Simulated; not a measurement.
**Simulated STM of W(100)-(2x1)-Br, hollow site**

Wanted: filled- and empty-state images of W(100)-(2x1)-Br, hollow site.

Calculated with an electronic-structure code; plane-wave DFT, PBE-D3(BJ), built-in PAW, in the first sound run; inputs show where later runs differ.

### Step 1. Set-up

The cell holds 11 atoms: 10 W and 1 Br. Its edges and angles: a = 6.320 Å, b = 3.160 Å, c = 25.130 Å, α = 90.0°, β = 90.0°, γ = 90.0°. Vacuum lies along c.

### Step 2. Relaxation

The structure is relaxed first, because levels and dipoles at a surface follow the positions of the outer atoms.

The input, input.yaml:

```yaml
crystal:
  lattice:
    - [6.32, 0.0, 0.0]
    - [0.0, 3.16, 0.0]
    - [0.0, 0.0, 25.1304408303]
  atoms:
    - { symbol: W, position: [0.0, 0.0, 0.3382352127] }
    - { symbol: W, position: [0.5, 0.0, 0.3382352127] }
    - { symbol: W, position: [0.25, 0.5, 0.4011071699] }
    - { symbol: W, position: [0.75, 0.5, 0.4011071699] }
    - { symbol: W, position: [0.0, 0.0, 0.4639791271] }
    - { symbol: W, position: [0.5, 0.0, 0.4639791271] }
    - { symbol: W, position: [0.25, 0.5, 0.5268510843] }
    - { symbol: W, position: [0.75, 0.5, 0.5268510843] }
    - { symbol: W, position: [0.0, 0.0, 0.5897230415] }
    - { symbol: W, position: [0.5, 0.0, 0.5897230415] }
    - { symbol: Br, position: [0.25, 0.5, 0.6617647873] }
kpoints:
  mp_grid: { grid: [5, 9, 1] }
hamiltonian:
  xc: pbe
  dispersion: d3bj
scf:
  occupations: { method: fermi_dirac, width: 0.1 }
  convergence: { dr2_threshold: 1.0e-08 }
efield:
  axis: 3
  dipole_correction: true
  ramp_position: 0.97
  ramp_width: 0.06
relax:
  f_tol: 0.015
  max_steps: 90
  constraints: [{ sites: [0, 1, 2, 3] }]
output:
  write_potential: true
  write_density: true
  volumetric_format: npy
```

Command:

```bash
$ dft run input.yaml --threads 4 --pin off --max-ram 6144MiB --backend cpu --events-out ev --progress --plain --runs-dir out
```

Numbers of over 12 decimals in the logs are rounded to 6 here.

What it wrote:

```text
Engine: dft, aarch64-unknown-linux-gnu
Pseudopotentials: kind: paw
Pseudopotential: W, paw, valence charge 14, recommended cutoff 420 eV (normal), W.paw
Pseudopotential: Br, paw, valence charge 7, recommended cutoff 420 eV (normal), Br.paw
Functional definition: PBE
  parameter kappa = 0.804
  parameter beta = 0.066725
  exchange = pbe_x(kappa = kappa, mu = beta*pi^2/3)
  correlation = pbe_c(beta = beta)
Crystal: 11 atoms, lattice volume = 501.885 Å³
Basis set: ecut = 420 eV, 9837 PW (Γ), exchange–correlation on 90×48×360 points (8 copies of the dense FFT grid, shifted against one another)
Bands: 89, of which v1, the nominal top of the filled ones, is band 74 counted from 1 (73 counted from 0)
Symmetry: 4 space group operations
Space group: Pmm2 (ITA 25), of the structure as read, at distance tolerance 7.9e-5 Å
k-points: 15 of 45
Non-local potential: W, projectors of the file, l = 0: 3, l = 1: 2, l = 2: 2, l = 3: 1
Non-local potential: Br, projectors of the file, l = 0: 2, l = 1: 2, l = 2: 2
PAW form: soft (Blöchl's): semilocal exchange-correlation on the pseudo side does not see the compensation charge
PAW one-centre angular grid: W, 590 points (default); XC on 64 Gauss nodes
PAW one-centre angular grid: Br, 110 points (default); XC on 64 Gauss nodes
Initial density: superposition of atomic densities (neutral atoms: chi_scale 0, normalization atom), corrected by the library's trained network
Initial wavefunctions: pseudopotential atomic-orbital guess
Functional: x = pbe(κ = 0.804, μ = 0.219515), c = pbe(β = 0.066725)
SCF iter   1: F=—  HF=-106628.421797 eV  |F-HF|=—  |Δ(HF+E_count)|=         —  Δρ=6.62e-3  dr2=1.35e0  ethr=1.77e-3  p=0.016 e·Å  D=5.87e-3 V/Å  ΔV_dip=-0.15 eV  dr2_dipole=4.55e-1  V_vac-E_F(+/−)=4.18/4.33 eV  ⟨swp⟩=9.3  Hψ=6654  notcnv=0
efield: sawtooth ramp at fractional position 0.9700 (set: `efield.ramp_position`, or a place that a band, a saddle search or an elastic batch's reference lends), width 0.0600; the density the first Hamiltonian is built on has a dipole p = 0.016 e·Å; the dipole correction subtracts the counter field D = 5.87e-3 V/Å, which shifts the + side's vacuum level by -0.15 eV against the − side's; the planar-averaged density in the ramp window peaks in size at 2.5e-5 e/Å³
preconditioner: auto → LDOS  [metal: Δε(μ)=0.029 eV  Ē_g=4.987 eV  σ=0.100 eV  W_gap=0.07  n_scr=78 (ndim 8)  ℏωp=13.6 eV  f_vac=0.561  D(μ)=10.86/eV (n_scr^D=40)  β→1.0]
SCF iter   2: F=—  HF=-106628.401592 eV  |F-HF|=—  |Δ(HF+E_count)|=   2.02e-2  Δρ=5.13e-3  dr2=3.01e-1  ethr=9.19e-4  p=-0.003 e·Å  D=-9.59e-4 V/Å  ΔV_dip=0.02 eV  dr2_dipole=2.63e-3  V_vac-E_F(+/−)=4.28/4.26 eV  ⟨swp⟩=2.9  Hψ=2110  notcnv=0
SCF iter   3: F=—  HF=-106628.366125 eV  |F-HF|=—  |Δ(HF+E_count)|=   3.55e-2  Δρ=1.56e-3  dr2=3.92e-2  ethr=2.05e-4  p=-0.000 e·Å  D=-6.65e-5 V/Å  ΔV_dip=0.00 eV  dr2_dipole=4.04e-3  V_vac-E_F(+/−)=4.26/4.26 eV  ⟨swp⟩=2.5  Hψ=2111  notcnv=0
SCF iter   4: F=—  HF=-106628.363244 eV  |F-HF|=—  |Δ(HF+E_count)|=   2.88e-3  Δρ=2.85e-4  dr2=1.25e-3  ethr=2.67e-5  p=-0.000 e·Å  D=-9.83e-5 V/Å  ΔV_dip=0.00 eV  dr2_dipole=2.38e-4  V_vac-E_F(+/−)=4.26/4.25 eV  ⟨swp⟩=2.0  Hψ=1718  notcnv=0
SCF iter   5: F=—  HF=-106628.363269 eV  |F-HF|=—  |Δ(HF+E_count)|=   2.47e-5  Δρ=9.94e-5  dr2=6.42e-5  ethr=8.52e-7  p=-0.001 e·Å  D=-1.82e-4 V/Å  ΔV_dip=0.00 eV  dr2_dipole=7.28e-11  V_vac-E_F(+/−)=4.25/4.25 eV  ⟨swp⟩=2.3  Hψ=1919  notcnv=0
SCF iter   6: F=—  HF=-106628.363287 eV  |F-HF|=—  |Δ(HF+E_count)|=   1.84e-5  Δρ=3.88e-5  dr2=1.44e-5  ethr=4.37e-8  p=-0.000 e·Å  D=-8.11e-5 V/Å  ΔV_dip=0.00 eV  dr2_dipole=5.52e-7  V_vac-E_F(+/−)=4.25/4.25 eV  ⟨swp⟩=3.1  Hψ=2825  notcnv=0
SCF iter   7: F=—  HF=-106628.363296 eV  |F-HF|=—  |Δ(HF+E_count)|=   8.50e-6  Δρ=1.07e-5  dr2=9.92e-7  ethr=9.79e-9  p=-0.000 e·Å  D=-2.30e-5 V/Å  ΔV_dip=0.00 eV  dr2_dipole=6.36e-8  V_vac-E_F(+/−)=4.25/4.25 eV  ⟨swp⟩=2.1  Hψ=1891  notcnv=0
SCF iter   8: F=—  HF=-106628.363259 eV  |F-HF|=—  |Δ(HF+E_count)|=   3.67e-5  Δρ=4.17e-6  dr2=2.05e-7  ethr=6.75e-10  p=0.000 e·Å  D=1.51e-5 V/Å  ΔV_dip=-0.00 eV  dr2_dipole=4.59e-9  V_vac-E_F(+/−)=4.25/4.25 eV  ⟨swp⟩=3.1  Hψ=2690  notcnv=0
SCF iter   9: F=—  HF=-106628.363259 eV  |F-HF|=—  |Δ(HF+E_count)|=   8.07e-8  Δρ=1.55e-6  dr2=2.79e-8  ethr=1.40e-10  p=0.000 e·Å  D=3.02e-5 V/Å  ΔV_dip=-0.00 eV  dr2_dipole=1.72e-10  V_vac-E_F(+/−)=4.25/4.25 eV  ⟨swp⟩=2.2  Hψ=2023  notcnv=0
SCF iter  10: F=-106628.363259 eV  HF=-106628.363259 eV  |F-HF|=8.88e-10  |Δ(HF+E_count)|=   2.24e-8  Δρ=5.52e-7  dr2=4.08e-9  ethr=6.80e-12  p=0.000 e·Å  D=4.10e-5 V/Å  ΔV_dip=-0.00 eV  dr2_dipole=1.46e-11  V_vac-E_F(+/−)=4.25/4.25 eV  ⟨swp⟩=11.1  Hψ=10074  notcnv=0
SCF 1 converged in 10 iterations: F = -106628.363259 eV  dr2 = 4.08e-9
  greatest PAW one-centre occupation: 1.000 electrons in one spin orbital (limit 2), on the W atom at site 1 (counted from 0), in its partial waves of l = 0
relax step   1: F+E_penalty+E_count = -106628.36325911 eV  Δ(F+E_penalty+E_count) = +0.000e0 eV  max|allowed force component| = 9.739e-1 eV/Å  Δτ_max = 0.0000 Å  (10 SCF iters, accepted)
Initial density: handed on by an earlier stage of this run
Initial wavefunctions: those handed on with the density
iter 1 solved again at ethr=1.14e-3 eV; its pass at ethr=3.10e-3 eV (dr2=1.68e0 eV) is discarded
SCF iter   1: F=—  HF=-106628.671148 eV  |F-HF|=—  |Δ(HF+E_count)|=         —  Δρ=1.07e-2  dr2=1.74e0  ethr=1.14e-3  p=0.000 e·Å  D=4.09e-5 V/Å  ΔV_dip=-0.00 eV  dr2_dipole=3.42e-1  V_vac-E_F(+/−)=4.26/4.26 eV  ⟨swp⟩=2.0  Hψ=5539  notcnv=0
efield: sawtooth ramp at fractional position 0.9700 (set: `efield.ramp_position`, or a place that a band, a saddle search or an elastic batch's reference lends), width 0.0600; the density the first Hamiltonian is built on has a dipole p = 0.000 e·Å; the dipole correction subtracts the counter field D = 4.09e-5 V/Å, which shifts the + side's vacuum level by -0.00 eV against the − side's; the planar-averaged density in the ramp window peaks in size at 1.7e-6 e/Å³
preconditioner: auto → LDOS  [metal: Δε(μ)=0.005 eV  Ē_g=5.084 eV  σ=0.100 eV  W_gap=0.01  n_scr=78 (ndim 8)  ℏωp=13.6 eV  f_vac=0.565  D(μ)=9.77/eV (n_scr^D=40)  β→1.0]
SCF iter   2: F=—  HF=-106628.611146 eV  |F-HF|=—  |Δ(HF+E_count)|=   6.00e-2  Δρ=5.98e-3  dr2=7.66e-1  ethr=1.14e-3  p=-0.004 e·Å  D=-1.57e-3 V/Å  ΔV_dip=0.04 eV  dr2_dipole=5.61e-2  V_vac-E_F(+/−)=4.27/4.23 eV  ⟨swp⟩=3.3  Hψ=2680  notcnv=0
[...]
SCF iter   8: F=—  HF=-106628.639491 eV  |F-HF|=—  |Δ(HF+E_count)|=   7.55e-8  Δρ=1.81e-6  dr2=2.78e-8  ethr=2.14e-10  p=0.000 e·Å  D=2.22e-5 V/Å  ΔV_dip=-0.00 eV  dr2_dipole=5.86e-10  V_vac-E_F(+/−)=4.24/4.24 eV  ⟨swp⟩=2.7  Hψ=2146  notcnv=0
SCF iter   9: F=-106628.639491 eV  HF=-106628.639491 eV  |F-HF|=8.11e-9  |Δ(HF+E_count)|=   3.45e-8  Δρ=5.47e-7  dr2=4.02e-9  ethr=6.80e-12  p=0.000 e·Å  D=1.56e-5 V/Å  ΔV_dip=-0.00 eV  dr2_dipole=1.37e-10  V_vac-E_F(+/−)=4.24/4.24 eV  ⟨swp⟩=11.4  Hψ=10205  notcnv=0
SCF 3 converged in 9 iterations: F = -106628.639491 eV  dr2 = 4.02e-9
relax step   3: F+E_penalty+E_count = -106628.63949077 eV  Δ(F+E_penalty+E_count) = -1.155e-1 eV  max|allowed force component| = 3.336e-1 eV/Å  Δτ_max = 0.0525 Å  (9 SCF iters, accepted)
[...]
relax step   4: F+E_penalty+E_count = -106628.65440006 eV  Δ(F+E_penalty+E_count) = -1.491e-2 eV  max|allowed force component| = 1.702e-1 eV/Å  Δτ_max = 0.0423 Å  (9 SCF iters, accepted)
[...]
relax step   5: F+E_penalty+E_count = -106628.65665374 eV  Δ(F+E_penalty+E_count) = -2.254e-3 eV  max|allowed force component| = 2.571e-2 eV/Å  Δτ_max = 0.0162 Å  (8 SCF iters, accepted)
SCF iter   1: F=—  HF=-106628.656849 eV  |F-HF|=—  |Δ(HF+E_count)|=         —  Δρ=1.46e-4  dr2=3.06e-4  ethr=6.04e-6  p=0.012 e·Å  D=4.42e-3 V/Å  ΔV_dip=-0.11 eV  dr2_dipole=3.24e-5  V_vac-E_F(+/−)=4.13/4.24 eV  ⟨swp⟩=2.0  Hψ=1867  notcnv=0
efield: sawtooth ramp at fractional position 0.9700 (set: `efield.ramp_position`, or a place that a band, a saddle search or an elastic batch's reference lends), width 0.0600; the density the first Hamiltonian is built on has a dipole p = 0.012 e·Å; the dipole correction subtracts the counter field D = 4.42e-3 V/Å, which shifts the + side's vacuum level by -0.11 eV against the − side's; the planar-averaged density in the ramp window peaks in size at 9.0e-7 e/Å³
preconditioner: auto → LDOS  [metal: Δε(μ)=0.017 eV  Ē_g=5.058 eV  σ=0.100 eV  W_gap=0.04  n_scr=78 (ndim 8)  ℏωp=13.6 eV  f_vac=0.563  D(μ)=9.14/eV (n_scr^D=40)  β→1.0]
SCF iter   2: F=—  HF=-106628.656829 eV  |F-HF|=—  |Δ(HF+E_count)|=   2.02e-5  Δρ=8.83e-5  dr2=1.39e-4  ethr=2.08e-7  p=0.012 e·Å  D=4.51e-3 V/Å  ΔV_dip=-0.11 eV  dr2_dipole=5.09e-7  V_vac-E_F(+/−)=4.12/4.24 eV  ⟨swp⟩=2.5  Hψ=2065  notcnv=0
SCF iter   3: F=—  HF=-106628.656816 eV  |F-HF|=—  |Δ(HF+E_count)|=   1.26e-5  Δρ=3.52e-5  dr2=2.90e-5  ethr=9.48e-8  p=0.012 e·Å  D=4.48e-3 V/Å  ΔV_dip=-0.11 eV  dr2_dipole=5.37e-7  V_vac-E_F(+/−)=4.12/4.24 eV  ⟨swp⟩=2.3  Hψ=1874  notcnv=0
SCF iter   4: F=—  HF=-106628.656813 eV  |F-HF|=—  |Δ(HF+E_count)|=   3.46e-6  Δρ=5.50e-6  dr2=4.95e-7  ethr=1.97e-8  p=0.012 e·Å  D=4.49e-3 V/Å  ΔV_dip=-0.11 eV  dr2_dipole=7.40e-8  V_vac-E_F(+/−)=4.12/4.24 eV  ⟨swp⟩=2.9  Hψ=2025  notcnv=0
SCF iter   5: F=—  HF=-106628.656768 eV  |F-HF|=—  |Δ(HF+E_count)|=   4.43e-5  Δρ=2.30e-6  dr2=1.26e-7  ethr=3.37e-10  p=0.012 e·Å  D=4.49e-3 V/Å  ΔV_dip=-0.11 eV  dr2_dipole=9.07e-9  V_vac-E_F(+/−)=4.12/4.24 eV  ⟨swp⟩=3.0  Hψ=2241  notcnv=0
SCF iter   6: F=-106628.656768 eV  HF=-106628.656768 eV  |F-HF|=2.97e-9  |Δ(HF+E_count)|=   1.47e-8  Δρ=6.78e-7  dr2=6.35e-9  ethr=6.80e-12  p=0.012 e·Å  D=4.49e-3 V/Å  ΔV_dip=-0.11 eV  dr2_dipole=1.94e-10  V_vac-E_F(+/−)=4.12/4.24 eV  ⟨swp⟩=10.3  Hψ=10759  notcnv=0
SCF 6 converged in 6 iterations: F = -106628.656768 eV  dr2 = 6.35e-9
relax step   6: F+E_penalty+E_count = -106628.65676832 eV  Δ(F+E_penalty+E_count) = -1.146e-4 eV  max|allowed force component| = 1.321e-3 eV/Å  Δτ_max = 0.0029 Å  (6 SCF iters, accepted)
NSCF: frozen V_eff on 15 k-points
the band table was solved once a step of the walk had ended and its energy, with any forces and stress, was formed, with the checks that follow a solve (6091 applications of the Hamiltonian). They found nothing against the state; the energy, forces and stress were not computed again (output.eigenvalues in the input reference)
WARN: The output density's exchange-correlation potential varies sharply where the density is thin. Do not read a vacuum level from v_tot or v_xc, or from such a field of the output density. On a cell that repeats whose density bears no net charge and no dipole along the vacuum's axis use v_es (v_loc + v_h of the components); under efield.dipole_correction with no amplitude use v_es + v_field, which holds any externa [...]
SCF converged after 6 iterations
Free energy (F): -106628.656768 eV
Harris-Foulkes:  -106628.656768 eV  (|F-HF|=2.97e-9)
Internal energy: -106628.352993 eV  (E = F + TS)
E sigma→0 (E₀):  -106628.504881 eV
Entropy (-TS):   -0.303775 eV (-27.616 meV/atom)
Fermi energy:    4.895665 eV
Dipole field:    D = 0.004475 V/Å  (p = 0.012412 e·Å, saw-weighted, corrected)
Work function:   Φ+ = 4.1245 eV   Φ− = 4.2370 eV
Levels:          The Fermi level and band energies are counted from a zero that moves with the ramp; work functions are not
--- Per-component energies (eV) ---
  E_band       = -3283.175899
  E_kinetic    = 4617.163728
  E_local      = -187806.226260  (includes V_loc(G=0)·N_el)
  E_nonlocal   = 85.042150
  E_hartree    = 91779.351884
  E_xc         = -2921.798203
  E_vxc        = -2475.705187  (∫ρ·V_xc dr)
  E_paw        = -87872.901311  (= ΣΔE_a)
  E_vpaw       = -1262.600257  (= ΣTr[D̂ρ^β])
  E_aug_tail   = -0.000588  (compensation charges beyond the density's cutoff)
  E_efield     = 0.000028  (sawtooth field / dipole correction)
  E_vefield    = 0.448807  (∫n·V_field dr)
  E_ewald      = 75496.170107
  E_disp       = -5.154528  (pairwise vdW)
  E_smearing   = -0.303775  (= −TS)
  E_closure    = 0.000000  (closes the sum)
  Σ components = -106628.656768   (vs F -106628.656768, Δ=0.00e0)
--- Forces (eV/Å), atoms counted from 1 ---
  atom   1  W      0.04570488     0.00000000     1.44791359
  atom   2  W     -0.04570488     0.00000000     1.44791359
  atom   3  W     -0.00000000     0.00000000    -1.52958202
  atom   4  W     -0.00000000     0.00000000    -1.36558397
  atom   5  W      0.00132075     0.00000000    -0.00010431
  atom   6  W     -0.00132075     0.00000000    -0.00010431
  atom   7  W     -0.00000000     0.00000000    -0.00119925
  atom   8  W      0.00000000     0.00000000     0.00043367
  atom   9  W      0.00011541     0.00000000     0.00045423
  atom  10  W     -0.00011541     0.00000000     0.00045423
  atom  11  Br    -0.00000000     0.00000000    -0.00060121
  max |Σ_I F_I| component: 5.75e-6 eV/Å
--- Band table (eV; the first three rows and the last of 15) ---
  k-point 0: bands = [... 70 lower, 4.3959, 4.5887, 4.6703, 4.8656, 4.9520, 4.9878, 5.1657, 5.2406, ... 11 higher]
  k-point 1: bands = [... 70 lower, 4.4880, 4.5072, 4.5387, 4.8669, 5.0072, 5.0656, 5.0949, 5.5317, ... 11 higher]
  k-point 2: bands = [... 70 lower, 4.2138, 4.2773, 4.5059, 4.7415, 5.3043, 5.4850, 5.6555, 5.6882, ... 11 higher]
  k-point 14: bands = [... 70 lower, 4.3265, 4.5460, 4.8949, 5.1592, 5.2608, 5.7712, 6.0250, 6.1657, ... 11 higher]
--- Relaxed structure (6 steps of the walk, 6 accepted, 0 SCFs on fresh bases) ---
  F+E_penalty+E_count = -106628.65676832 eV   max|allowed force component| = 1.321e-3 eV/Å
  atoms:
    - { symbol: W, position: [0.0, 0.0, 0.338235] }
    - { symbol: W, position: [0.500000, 0.0, 0.338235] }
    - { symbol: W, position: [0.250000, 0.500000, 0.4011071699] }
    - { symbol: W, position: [0.75, 0.500000, 0.4011071699] }
    - { symbol: W, position: [-0.00484712, 0.0, 0.463674] }
    - { symbol: W, position: [0.504847, 0.0, 0.463674] }
    - { symbol: W, position: [0.250000, 0.500000, 0.523623] }
    - { symbol: W, position: [0.75, 0.500000, 0.530162] }
    - { symbol: W, position: [0.027300, 0.0, 0.586882] }
    - { symbol: W, position: [0.472700, 0.0, 0.586882] }
    - { symbol: Br, position: [0.250000, 0.500000, 0.662812] }
```

It took 97 s on 4 threads of Arm Neoverse V2, shared host; peak memory 1.4 GiB; 6.4 min of CPU time.

This run has no spin polarisation although its electron count is odd.

The steps of the relaxation:

```csv
step,energy less that of the first step (eV),largest force component (eV/Å)
1,0.0000,0.9739
2,-0.1607,1.2338
3,-0.2762,0.3336
4,-0.2911,0.1702
5,-0.2934,0.0257
6,-0.2935,0.0013
```

The run keeps the 4 symmetry operations that it works with, so distortions that break them were not tested.

The atoms that moved most (Å):

| atom | dx | dy | dz | length |
| --- | --- | --- | --- | --- |
| W10 | -0.173 | 0.000 | -0.071 | 0.187 |
| W9 | 0.173 | 0.000 | -0.071 | 0.187 |
| W8 | 0.000 | 0.000 | 0.083 | 0.083 |
| W7 | 0.000 | 0.000 | -0.081 | 0.081 |
| W5 | -0.031 | 0.000 | -0.008 | 0.032 |
| W6 | 0.031 | 0.000 | -0.008 | 0.032 |
| Br11 | 0.000 | 0.000 | 0.026 | 0.026 |

Numbers from this step:

```
energy at zero smearing        : -106628.5049 eV
work function, upper face      : 4.125 eV
work function, lower face      : 4.237 eV
dipole along the normal        : 0.01241 e·Å
step between the vacuum levels : -0.1125 eV
```

The relaxation took 6 steps and lowered the energy by 0.29 eV; the largest force on the free atoms ends at 0.0013 eV/Å.

The work function of the upper face is 4.12 eV.

[end of part 1 of 3]

[Logs are printed without paths, hosts, clocks, repeated set-up lines and the standing remarks that a program may print on its own settings, such as how far it seeks lower states.]

[Hosts, paths, dates, database ids (printed as entryN), source tags and the programs' standing remarks are cut or masked in the printed files.]
